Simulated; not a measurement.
In doubt: masses and optical values from hybrid runs of this build are listed as unsure (in some of the runs), which bears on the screening that GW takes from such a start.

Consider CF (chair-type functionalised monolayer).

The cell holds 4 atoms: 2 C and 2 F. Cell: a = 2.606 Å, b = 2.606 Å, c = 29.700 Å, α = 90.0°, β = 90.0°, γ = 120.0°. Vacuum lies along c.

```xyz
4
Lattice="2.6060 0.0000 0.0000 -1.3030 2.2569 0.0000 0.0000 0.0000 29.7000" Properties=species:S:1:pos:R:3
C     0.0000    1.5046   15.0962
C     1.3030    0.7523   14.6038
F     0.0000    1.5046   16.4689
F     1.3030    0.7523   13.2311
```

The structure was relaxed with PBE. The runs that relaxed it are not among those shown.

Gaps computed with an electronic-structure code without a self-energy: HSE06 4.95 eV, r2SCAN 3.67 eV and PBE0 5.71 eV.

Q: Estimate the G0W0@HSE06 gap with 9×9×1 mesh, 212 empty bands, screening to 66 eV, PAW set soft_1 files.

About 7.39 eV: on its mesh the run moves the gap from 4.95 eV by +2.44 eV. Among the scalar-relativistic levels given, PBE0 is nearest (−1.68 eV). Bands and cutoff are finite, so the gap is not at the basis limit. The miss can reach some tenths of an eV and take either sign; the mesh is an error of its own. The mesh in the plane is coarse for a sheet; gap and any exciton binding can still move on denser ones.

Wall times in the study that this comes from, which may hold more runs than are used here (CF, 4 atoms), all on 1 × NVIDIA H100 80GB HBM3 (shared by up to 6 runs) with 3 threads of AMD EPYC 7R13 (Zen 3), shared host:

| run | level | k-mesh | cutoff | empty bands | screening cutoff | frequencies | wall time |
| --- | --- | --- | --- | --- | --- | --- | --- |
| SCF and bands | HSE06 | 9×9×1 | 420 eV | – | – | – | 25 s |
| SCF and bands | r2SCAN | 12×12×1 | 500 eV | – | – | – | 18 s |
| G0W0 | HSE06 | 9×9×1 | 420 eV | 212 | 66 eV | contour deformation | 70 s |
| SCF and bands | PBE0 | 9×9×1 | 420 eV | – | – | – | 28 s |

[Paths, hosts, dates, memory and timing lines, banners, echoed tables and standing remarks are left out of the program output.]

[Logs are printed without paths, hosts, clocks, repeated set-up lines and the standing remarks that a program may print on its own settings, such as how far it seeks lower states.]

[Runs of the session that timed out or met a known fault of the program may be left out.]

[Cells called generated may have been cut or substituted from an entry of the Crystallography Open Database or the Materials Project.]

[Hosts, paths, dates, database ids (printed as entryN), source tags and the programs' standing remarks are cut or masked in the printed files.]
